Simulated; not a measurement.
Computed results, one entry a study.

```json
{"subject": "Ag wire along [110], 14 atoms a period: bands along the axis", "lattice_ang": [[15.1, 0.0, 0.0], [0.0, 15.603, 0.0], [0.0, 0.0, 2.8807]], "atoms": [["Ag", 0.3618, 0.6879, 0.0], ["Ag", 0.362, 0.5, 0.0], ["Ag", 0.6382, 0.6879, 1.0], ["Ag", 0.638, 0.5, 0.0], ["Ag", 0.2292, 0.4069, 0.5], ["Ag", 0.2292, 0.5931, 0.5], ["Ag", 0.5, 0.2254, 0.5], ["Ag", 0.5, 0.4084, 0.5], ["Ag", 0.5, 0.5917, 0.5], ["Ag", 0.5, 0.7746, 0.5], ["Ag", 0.7708, 0.4069, 0.5], ["Ag", 0.7708, 0.5931, 0.5], ["Ag", 0.3618, 0.3121, 1.0], ["Ag", 0.6382, 0.3121, 0.0]], "method": "DFT PBE, plane waves, PAW; relaxation of a wire's period; PAW set soft_1 (and 1 further level or step)", "program": "unnamed code", "settings_of_one_run": "cutoff 420 eV, 1×1×28 k-mesh, Fermi-Dirac occupations, smearing width 0.05 eV, PAW set soft 1", "cost": "2 runs, 4.8 min in all on 4 threads of Arm Neoverse V2, shared host (the runs of this entry)", "notes": "Values taken over the cell’s volume include its vacuum.", "results": {"cell_length_pbe": "2.881 Å", "ballistic_conductance_by_band_crossings_a_lower_bound_pbe": "10 G₀"}}
```

[Logs are printed without paths, hosts, clocks, repeated set-up lines and the standing remarks that a program may print on its own settings, such as how far it seeks lower states.]

[Hosts, paths, dates, database ids (printed as entryN), source tags and the programs' standing remarks are cut or masked in the printed files.]
